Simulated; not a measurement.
## 1 ML Co on Nb(110), 1 substrate layers: parallel and opposed starts

Aim: find out whether 1 ML Co on Nb(110), 1 substrate layers carries moments, and which collinear order costs least.

Calculated with an electronic-structure code; PBE; plane-wave spin-polarised DFT, collinear, PAW, relaxation of atoms; PAW set soft_1.

Report form: the programs' logs are mostly left out.

## Step 1: The starting structure

The cell holds 2 atoms: 1 Nb and 1 Co. Its edges and angles: a = 2.882 Å, b = 2.882 Å, c = 16.115 Å, α = 90.0°, β = 90.0°, γ = 109.5°. pseudomorphic film on a typed substrate lattice, hard-sphere layer spacings, unrelaxed, 14 A of vacuum. Vacuum lies along c.

## Step 2: Coarse relaxation

The atoms that the input leaves free are moved downhill until their forces fall under the threshold; the cell stays fixed.

input.yaml

```yaml
crystal:
  lattice:
    - [1.66395, -2.353181, 0.0]
    - [1.66395, 2.353181, 0.0]
    - [0.0, 0.0, 16.114917]
  atoms:
    - { symbol: Nb, position: [0.0, 0.0, 0.43438] }
    - { symbol: Co, position: [0.5, 0.5, 0.56562], spin: 2.0 }
magnetization:
  spin_polarized: true
kpoints:
  mp_grid: { grid: [10, 10, 1] }
hamiltonian:
  xc: pbe
  pseudopotentials: { kind: paw, paw: { folder: soft_1 } }
scf:
  occupations: { method: fermi_dirac, width: 0.15 }
  lower_state_search: "off"
relax:
  adjacent_minimum: "off"
  f_tol: 0.05
  max_steps: 40
```

Run with:

```sh
$ dft run input.yaml --threads 4 --pin off --max-ram 8192MiB --backend cpu --events-out ev --progress --plain --runs-dir out
```

The job ended after 13 s (4 threads of Arm Neoverse V1, shared host; peak memory 0.48 GiB; 51 s of CPU time).

The steps of the relaxation:

```tsv
step	energy less that of the first step (eV)	largest force component (eV/Å)
1	0.0000	1.4476
2	-0.3369	0.0427
3	-0.3370	0.0410
```

Forces are held to the 4 operations that the run works with; a distortion that breaks them can't arise in this run.

The atoms that moved most (Å):

```tsv
atom	dx	dy	dz	length
Nb1	0.000	0.000	0.195	0.195
Co2	0.000	0.000	-0.195	0.195
```

Final coordinates:

```
Nb Co
1.0
     1.66395   -2.35318    0.00000
     1.66395    2.35318    0.00000
     0.00000    0.00000   16.11492
Nb Co
1 1
Cartesian
  0.0000 0.0000 7.1950
  1.6639 0.0000 8.9199
```

The relaxation ends 168 meV an atom lower, with a largest force component of 0.041 eV/Å.

## Step 3: Relaxation

Starting from the last geometry, the atoms are relaxed further.

input.yaml, the sections that differ from step 2:

```yaml
crystal:
  lattice:
    - [1.66395, -2.353181, 0.0]
    - [1.66395, 2.353181, 0.0]
    - [0.0, 0.0, 16.114917]
  atoms:
    - { symbol: Nb, position: [0.0, 0.0, 0.44648059] }
    - { symbol: Co, position: [0.5, 0.5, 0.55351941], spin: 2.0 }
kpoints:
  mp_grid: { grid: [14, 14, 1] }
relax:
  adjacent_minimum: "off"
  f_tol: 0.01
  max_steps: 60
# magnetization, hamiltonian, scf: as in step 2
```

Run time: 22 s. Hardware: 4 threads; peak memory 0.58 GiB.

No atom moved by 0.005 Å in the relaxation.

## Step 4: Run 1 (ferro +)

The first start has every moment pointing the same way.

input.yaml, the sections that differ from step 3:

```yaml
crystal:
  lattice:
    - [1.66395, -2.353181, 0.0]
    - [1.66395, 2.353181, 0.0]
    - [0.0, 0.0, 16.114917]
  atoms:
    - { symbol: Nb, position: [0.0, 0.0, 0.44632309] }
    - { symbol: Co, position: [0.5, 0.5, 0.55367691], spin: 2.0 }
checkpoint:
  write: ground.run
  compress: false
  write_wavefunctions: false
  write_every: 100000
# magnetization, kpoints, hamiltonian, scf: as in step 3
# relax: removed
```

Wall time 11 s (4 threads); peak memory 0.53 GiB; 42 s of CPU time.

Site moment by atom:

```tsv
atom	site moment (μB)
Nb1	0.10
Co2	1.32
```

The run ends ferromagnetic, with moments up to 1.32 μB.

## Step 5: Order 2, typed as antiferro q=(1/2,1/2,0) +−

Wavevectors q are in fractions of the reciprocal vectors of the first cell as typed.

Opposed moments come next; the k mesh has the same density, so that energies compare.

This order needs a doubled cell of 4 atoms.

input.yaml, the sections that differ from step 4:

```yaml
crystal:
  lattice:
    - [3.3279, -4.706362, 0.0]
    - [3.3279, 0.0, 0.0]
    - [0.0, 0.0, 16.114917]
  atoms:
    - { symbol: Nb, position: [0.0, 0.0, 0.44632309] }
    - { symbol: Nb, position: [0.5, 0.0, 0.44632309] }
    - { symbol: Co, position: [0.0, 0.5, 0.55367691], spin: 2.0 }
    - { symbol: Co, position: [0.5, 0.5, 0.55367691], spin: -2.0 }
kpoints:
  mp_grid: { grid: [7, 14, 1] }
output:
  write_density: true
  write_potential: true
  elf: true
  volumetric_format: npy
# magnetization, hamiltonian, scf, checkpoint: as in step 4
```

It took 16 s on 4 threads; peak memory 0.95 GiB; 60 s of CPU time.

Site moment by atom:

```tsv
atom	site moment (μB)
Nb1	-0.13
Nb2	0.13
Co3	1.08
Co4	-1.08
```

The run ends antiferromagnetic, with moments up to 1.08 μB, 27.4 meV an atom above the first run in free energy.

## Step 6: Run 3 (antiferro q=(0,1/2,0) +−)

The density is converged from the given moments; the state reached depends on that start.

The cell is doubled to 4 atoms to hold this order.

This run holds the same structure in another cell (a 5.764 → 2.882 Å, b 3.328 → 5.764 Å, γ 54.7 → 109.5°).

input.yaml, the sections that differ from step 5:

```yaml
crystal:
  lattice:
    - [1.66395, -2.353181, 0.0]
    - [3.3279, 4.706362, 0.0]
    - [0.0, 0.0, 16.114917]
  atoms:
    - { symbol: Nb, position: [0.0, 0.0, 0.44632309] }
    - { symbol: Nb, position: [0.0, 0.5, 0.44632309] }
    - { symbol: Co, position: [0.5, 0.25, 0.55367691], spin: 2.0 }
    - { symbol: Co, position: [0.5, 0.75, 0.55367691], spin: -2.0 }
kpoints:
  mp_grid: { grid: [14, 7, 1] }
# magnetization, hamiltonian, scf, checkpoint: as in step 5
# output: removed
```

Elapsed: 20 s, on 4 threads; peak memory 0.91 GiB; 79 s of CPU time.

Site moment by atom:

```tsv
atom	site moment (μB)
Nb1	0.00
Nb2	0.00
Co3	1.12
Co4	-1.12
```

The run ends antiferromagnetic, with moments up to 1.12 μB, 27.9 meV an atom above the first run in free energy.

## Step 7: The states side by side

Lowest of the starts tried; no proof of the ground state. Ranking, by row:

```tsv
typed order	final state	order kept	energy over the lowest (meV an atom)	energy (meV a magnetic atom)	largest moment (μB)	net moment (μB a cell)	atoms
ferro +	ferromagnetic	yes	0	0	1.316	1.57	2
antiferro q=(1/2,1/2,0) +-	antiferromagnetic	yes	27.38	54.75	1.081	0	4
antiferro q=(0,1/2,0) +-	antiferromagnetic	yes	27.9	55.8	1.115	0	4
```

## Step 8: Check by the couplings

Couplings from a run on the lowest state (constrained moments), for some of the shells:

```tsv
pair	distance (Å)	mean J (meV)	range within the shell (meV)
Co–Co	2.88	6.21	0
Co–Co	3.33	1.17	0
Co–Co	4.71	5.73	0
Co–Co	5.52	1.31	0
Co–Co	5.76	0.129	0
```

With E = −Σ J e·e over ordered pairs, summed pair by pair out to 6.66 Å, the orders cost (meV a magnetic atom):

```tsv
typed order	self-consistent	from the couplings
ferro +	0.0	0.0
antiferro q=(1/2,1/2,0) +-	54.8	60.2
antiferro q=(0,1/2,0) +-	55.8	57.7
```

## Step 9: What came out

| Quantity | Value |
| --- | --- |
| lowest state found | ferromagnetic (typed ferro +) |
| largest site moment in that state | 1.32 μB |
| net moment a cell in that state | 1.57 μB |
| next state | antiferromagnetic, 54.8 meV a magnetic atom higher |

What this shows: Of the runs that finished, the ferromagnetic state from the start «ferro +» lies lowest, with moments up to 1.32 μB, 55 meV a magnetic atom below the next, an antiferromagnetic state. The couplings rank the orders otherwise than the self-consistent runs; why was not tested. These are free energies at a smearing of 0.15 eV.

Caveats: Only free energies at a smearing of 0.15 eV are compared; with states at the Fermi level the differences shift at zero width. Only the starts of this study were tried, which is no proof of the ground state: further patterns and wavevectors are not in the ranking. The program's own search for lower states was off in the run that this rests on.

[Logs and program files are shortened in this print: banners, set-up blocks, solver, clock and traceback lines can be left out without a mark of their own.]

[Logs are printed without paths, hosts, clocks, repeated set-up lines and the standing remarks that a program may print on its own settings, such as how far it seeks lower states.]

[Hosts, paths, dates, database ids (printed as entryN), source tags and the programs' standing remarks are cut or masked in the printed files.]

[Where a cell is said to come from a database of computed structures, the database is the Materials Project.]
